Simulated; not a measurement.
# SnCl2 monolayer (1T): phonon inputs changed, part 2 of 2

Which inputs matter for the phonons of SnCl2 monolayer (1T), and which break the run?

DFT PBE, scalar-relativistic, plane waves, PAW.

So far, highest frequency on the path or at a solved wavevector (cm⁻¹): step 3 (phonons on a q mesh) 195.

**5. Test: first element's mass doubled**

The change under test: first element's mass doubled. Force constants stay, and frequencies scale with the masses. Against the base run the input also has a 2×2×1 q mesh, no typed dielectric and Born tensors and a 10×10×1 k mesh.

Contents of input.yaml:

```yaml
crystal:
  lattice:
    - [4.2967131704, 0.0, 0.0]
    - [-2.1483565852, 3.7210627583, 0.0]
    - [0.0, 0.0, 29.2]
  atoms:
    - { symbol: Sn, position: [0.0, 0.0, 0.3424657534] }
    - { symbol: Cl, position: [0.3333333333, 0.6666666667, 0.3934003927] }
    - { symbol: Cl, position: [0.6666666667, 0.3333333333, 0.2915311141] }
  periodic: [true, true, false]
kpoints:
  mp_grid: { grid: [10, 10, 1] }
hamiltonian:
  xc: pbe
scf:
  occupations: { method: fixed }
output:
  eigenvalues: true
phonons:
  method: dfpt
  qmesh: [2, 2, 1]
  temperatures: { t_max: 1000, t_step: 50 }
  qpath:
    path:
      - [0.0, 0.0, 0.0]
      - [0.5, 0.0, 0.0]
      - [0.33333333, 0.33333333, 0.0]
      - [0.0, 0.0, 0.0]
    npoints: 10
  masses: [{ species: Sn, mass: 237.42 }]
```

On the command line:

```
$ dft run input.yaml --threads 8 --pin off --max-ram 14336MiB --backend cpu --events-out ev --progress --plain --runs-dir out
```

Numbers of over 12 decimals in the logs are rounded to 6 here.

The program printed:

```text
[...]
Crystal: 3 atoms, lattice volume = 466.860 Å³
Basis set: ecut = 420 eV, 9067 PW (Γ), exchange–correlation on 60×60×400 points (8 copies of the dense FFT grid, shifted against one another)
Bands: 18, of which v1, the nominal top of the filled ones, is band 14 counted from 1 (13 counted from 0)
Symmetry: 12 space group operations
k-points: 14 of 100 (irreducible under 6 space group operations, time reversal used)
[...]
SCF iter   1: F=—  HF=-8186.150464 eV  |F-HF|=—  |Δ(HF+E_count)|=         —  Δρ=3.53e-4  dr2=2.10e-3  ethr=1.77e-3  ⟨swp⟩=6.2  Hψ=1277  notcnv=0  defer=24
[...]
SCF iter   9: F=-8186.149579 eV  HF=-8186.149579 eV  |F-HF|=1.00e-11  |Δ(HF+E_count)|=  1.64e-11  Δρ=2.83e-8  dr2=3.19e-12  ethr=1.00e-12  ⟨swp⟩=22.8  Hψ=2369  notcnv=0
SCF 1 converged in 9 iterations: F = -8186.149579 eV  dr2 = 3.19e-12
[...]
SCF converged after 9 iterations
Free energy (F): -8186.149579 eV
[...]
Internal energy: -8186.149579 eV  (E = F + TS)
E sigma→0 (E₀):  -8186.149579 eV
Fermi energy:    -6.799491 eV
[...]
--- Band table (eV; the first three rows and the last of 14) ---
  k-point 0: bands = [... 10 lower, -8.7161, -8.7161, -8.4429, -7.5672, -4.4053, -2.7212, -2.7212, -0.5108]
  k-point 1: bands = [... 10 lower, -8.7707, -8.6360, -8.4356, -7.3982, -4.1815, -2.8354, -2.6310, -0.3511]
  k-point 2: bands = [... 10 lower, -8.9421, -8.5885, -8.4359, -7.1540, -3.7661, -2.8477, -2.4113, -0.0521]
  k-point 13: bands = [... 10 lower, -9.5197, -8.5711, -8.4754, -6.7995, -2.4188, -2.4093, -2.0697, 1.1618]
[...]
ASR residual: 7.926e-5 → 0.000e0 eV/Å²; symmetrization residual: 2.164e-5 eV/Å²
[...]
ASR residual per site (eV/Å²): 7.93e-5 4.04e-5 1.89e-5
  Γ frequencies (cm⁻¹): 0.00 0.00 0.00 31.76 31.76 137.49 137.49 164.67 175.74
--- Phonons (arbitrary-q DFPT): 2 irreducible q on the 2×2×1 mesh ---
[...]
interpolated dispersion: 31 rows × 9 modes
[...]
```

Wall time 50 s (8 threads of Arm Neoverse V2, shared host); peak memory 1.7 GiB; 6.2 min of CPU time.

This step gave:

```yaml
gap_on_the_k_mesh: 2.394 eV
sum_rule_residual_before_enforcement: 7.93e-5 eV/Å²
lowest_frequency_on_the_path: -66.53 cm⁻¹
highest_frequency_on_the_path_or_at_a_solved_wavevector: 181.1 cm⁻¹
highest_optical_mode_at_the_zone_centre_no_lo_to_term: 175.7 cm⁻¹
lowest_optical_zone_centre_mode: 31.76 cm⁻¹
lowest_mode_on_the_q_mesh_acoustic_modes_at_gamma_apart: -66.53 cm⁻¹
```

Frequencies (cm⁻¹) solved at each irreducible wavevector; negative means imaginary. Frequencies by wavevector, by row:

| q in reciprocal lattice units | star | mode 1 | mode 2 | mode 3 | mode 4 | mode 5 | mode 6 | mode 7 | mode 8 | mode 9 |
| --- | --- | --- | --- | --- | --- | --- | --- | --- | --- | --- |
| 0 0 0 | 1 | 0 | 0 | 0 | 31.8 | 31.8 | 137.5 | 137.5 | 164.7 | 175.7 |
| 0 -0.5 0 | 3 | -66.5 | -45.8 | 29.4 | 41.1 | 67.4 | 124.5 | 138.2 | 149.2 | 181.1 |

With first element's mass doubled the lowest optical mode at Γ goes from 35.2 to 31.8 cm⁻¹ and the highest from 194.9 to 175.7 cm⁻¹.

**6. Test: a typed displacement of 0.002 Å**

The change under test: a typed displacement of 0.002 Å. A short step drowns in force noise and a long one picks up anharmonic terms. Against the base run the input also has finite displacements, to which this key belongs, in place of linear response, in a 2×2×1 supercell, no typed dielectric and Born tensors and a 10×10×1 k mesh.

Changes to input.yaml since step 5:

```diff
@@ -19,4 +19,4 @@
 phonons:
-  method: dfpt
-  qmesh: [2, 2, 1]
+  method: fd
+  supercell: [2, 2, 1]
   temperatures: { t_max: 1000, t_step: 50 }
@@ -29,2 +29,2 @@
     npoints: 10
-  masses: [{ species: Sn, mass: 237.42 }]
+  amplitude: 0.002
```

The program printed:

```text
[...]
Crystal: 12 atoms, lattice volume = 1867.438 Å³
Basis set: ecut = 420 eV, 36475 PW (Γ), exchange–correlation on 120×120×400 points (8 copies of the dense FFT grid, shifted against one another)
Bands: 68, of which v1, the nominal top of the filled ones, is band 56 counted from 1 (55 counted from 0)
Symmetry: 48 space group operations
k-points: 5 of 25
[...]
SCF iter   1: F=—  HF=-32744.598315 eV  |F-HF|=—  |Δ(HF+E_count)|=         —  Δρ=1.85e-8  dr2=6.28e-12  ethr=1.00e-12  ⟨swp⟩=2.6  Hψ=837  notcnv=0
[...]
SCF iter   2: F=-32744.598315 eV  HF=-32744.598315 eV  |F-HF|=9.09e-11  |Δ(HF+E_count)|=  1.09e-11  Δρ=7.04e-9  dr2=9.86e-13  ethr=1.00e-12  ⟨swp⟩=5.0  Hψ=1206  notcnv=0
SCF 1 converged in 2 iterations: F = -32744.598315 eV  dr2 = 9.86e-13
[...]
Symmetry: 2 space group operations
k-points: 9 of 25 (time reversal used)
iter 1 solved again at ethr=2.16e-9 eV; its pass at ethr=3.10e-3 eV (dr2=2.42e-6 eV) is discarded
[...]
SCF iter   8: F=-32744.598311 eV  HF=-32744.598311 eV  |F-HF|=7.28e-11  |Δ(HF+E_count)|=  7.28e-12  Δρ=1.88e-8  dr2=3.82e-12  ethr=1.00e-12  ⟨swp⟩=7.6  Hψ=3684  notcnv=0
SCF 2 converged in 8 iterations: F = -32744.598311 eV  dr2 = 3.82e-12
[...]
SCF iter   5: F=-32744.598311 eV  HF=-32744.598311 eV  |F-HF|=7.28e-12  |Δ(HF+E_count)|=  3.64e-11  Δρ=3.30e-9  dr2=2.28e-13  ethr=1.00e-12  ⟨swp⟩=5.0  Hψ=2711  notcnv=0
SCF 3 converged in 5 iterations: F = -32744.598311 eV  dr2 = 2.28e-13
[...]
SCF iter   9: F=-32744.598309 eV  HF=-32744.598309 eV  |F-HF|=5.09e-11  |Δ(HF+E_count)|=  3.64e-12  Δρ=5.73e-9  dr2=5.91e-13  ethr=1.00e-12  ⟨swp⟩=6.0  Hψ=2663  notcnv=0
SCF 4 converged in 9 iterations: F = -32744.598309 eV  dr2 = 5.91e-13
[...]
SCF iter   4: F=-32744.598309 eV  HF=-32744.598309 eV  |F-HF|=8.00e-11  |Δ(HF+E_count)|=  1.09e-11  Δρ=4.05e-9  dr2=5.95e-13  ethr=1.00e-12  ⟨swp⟩=7.9  Hψ=3261  notcnv=0
SCF 5 converged in 4 iterations: F = -32744.598309 eV  dr2 = 5.95e-13
SCF converged after 2 iterations
Free energy (F): -32744.598315 eV
[...]
Internal energy: -32744.598315 eV  (E = F + TS)
E sigma→0 (E₀):  -32744.598315 eV
Fermi energy:    -6.799492 eV
[...]
--- Forces (eV/Å), atoms counted from 1 ---
  atom   1  Sn     0.00000000     0.00000000     0.00000000
  atom   2  Cl    -0.00000000     0.00000000    -0.00008555
  atom   3  Cl    -0.00000000    -0.00000000     0.00008555
  atom   4  Sn    -0.00000000     0.00000000    -0.00000000
  atom   5  Cl     0.00000000     0.00000000    -0.00008555
  atom   6  Cl     0.00000000    -0.00000000     0.00008555
  atom   7  Sn     0.00000000     0.00000000     0.00000000
  atom   8  Cl    -0.00000000     0.00000000    -0.00008555
  atom   9  Cl     0.00000000    -0.00000000     0.00008555
  atom  10  Sn     0.00000000    -0.00000000     0.00000000
  atom  11  Cl    -0.00000000    -0.00000000    -0.00008555
  atom  12  Cl    -0.00000000    -0.00000000     0.00008555
  max |Σ_I F_I| component: 1.16e-18 eV/Å
--- Band table (eV; the first three rows and the last of 5) ---
  k-point 0: bands = [... 52 lower, -7.5672, -7.1444, -7.1444, -7.1444, -4.4053, -3.4567, -3.4567, -3.4567, ... 8 higher]
  k-point 1: bands = [... 52 lower, -7.3982, -7.1104, -7.0462, -7.0462, -4.1815, -3.4882, -3.2889, -3.2889, ... 8 higher]
  k-point 2: bands = [... 52 lower, -7.1540, -7.0695, -6.8923, -6.8923, -3.7661, -3.5738, -2.8793, -2.8793, ... 8 higher]
  k-point 4: bands = [... 52 lower, -7.0461, -7.0461, -6.9437, -6.7995, -3.4654, -3.4654, -3.0149, -2.8140, ... 8 higher]
--- Phonons: 4 displaced members + reference (amplitude 0.002 Å, Σ member SCF iterations 26) ---
  symmetry images taken by strict's conditions (phonons.symmetry_images: auto; settled by no image being taken that strict refuses)
  ASR residual: 2.139e-4 → 0.000e0 eV/Å²; symmetrization residual: 2.572e-5 eV/Å²
  largest component of a force at the reference: 8.6e-5 eV/Å
  ASR residual per site (eV/Å²): 1.57e-5 2.14e-4 2.14e-4
  Γ frequencies (cm⁻¹): 0.00 0.00 0.00 35.23 35.23 137.49 137.49 164.67 194.89
[...]
```

It took 48 s on 8 threads; peak memory 4.6 GiB; 6.2 min of CPU time.

This step gave:

```yaml
atoms_in_the_supercell: 12
sum_rule_residual_before_enforcement: 2.14e-4 eV/Å²
lowest_frequency_on_the_path: -67.92 cm⁻¹
highest_frequency_on_the_path_or_at_a_solved_wavevector: 194.9 cm⁻¹
highest_optical_mode_at_the_zone_centre_no_lo_to_term: 194.9 cm⁻¹
lowest_optical_zone_centre_mode: 35.23 cm⁻¹
```

Without the LO-TO term. Patterns of degenerate modes are one choice out of their space. The modes at Γ (shares of kinetic energy by element, %):

| mode | frequency (cm⁻¹) | symmetry | Sn % | Cl % |
| --- | --- | --- | --- | --- |
| 1 | 0.0 | acoustic | 63 | 37 |
| 2 | 0.0 | acoustic | 63 | 37 |
| 3 | 0.0 | acoustic | 63 | 37 |
| 4 | 35.2 | Eu | 37 | 63 |
| 5 | 35.2 | Eu | 37 | 63 |
| 6 | 137.5 | Eg | 0 | 100 |
| 7 | 137.5 | Eg | 0 | 100 |
| 8 | 164.7 | A1g | 0 | 100 |
| 9 | 194.9 | A2u | 37 | 63 |

With finite displacements and a typed displacement of 0.002 Å in place of linear response, the modes at Γ move by less than 0.1 cm⁻¹.

**7. What came out**

| Quantity | Value |
| --- | --- |
| highest optical mode at the zone centre (no LO-TO term), base | 195 cm⁻¹ |
| lowest optical zone-centre mode, base | 35.2 cm⁻¹ |
| highest optical mode at the zone centre (no LO-TO term), first element's mass doubled | 176 cm⁻¹ |
| lowest optical zone-centre mode, first element's mass doubled | 31.8 cm⁻¹ |
| highest optical mode at the zone centre (no LO-TO term), a typed displacement of 0.002 Å | 195 cm⁻¹ |
| lowest optical zone-centre mode, a typed displacement of 0.002 Å | 35.2 cm⁻¹ |

In words: With a supercell key the run was refused at the start: a supercell asked of linear response. With first element's mass doubled the lowest optical mode at Γ goes from 35.2 to 31.8 cm⁻¹ and the highest from 194.9 to 175.7 cm⁻¹. With finite displacements and a typed displacement of 0.002 Å in place of linear response, the modes at Γ move by less than 0.1 cm⁻¹. The base run itself has imaginary modes: it ran to its end, but the structure is not a minimum. In a sheet or slab the interpolated bending branch near Γ is rough, since the rotational sum rule isn't imposed. Dielectric tensors refer to the cell with its vacuum. Spin-orbit coupling is left out, which can matter for the heavy elements here. The starting cell was built on a prototype and not taken from a measurement. These are harmonic frequencies at zero temperature: anharmonic shifts, linewidths and thermal expansion are left out.

[Logs are printed without paths, hosts, clocks, repeated set-up lines and the standing remarks that a program may print on its own settings, such as how far it seeks lower states.]

[Hosts, paths, dates, database ids (printed as entryN), source tags and the programs' standing remarks are cut or masked in the printed files.]
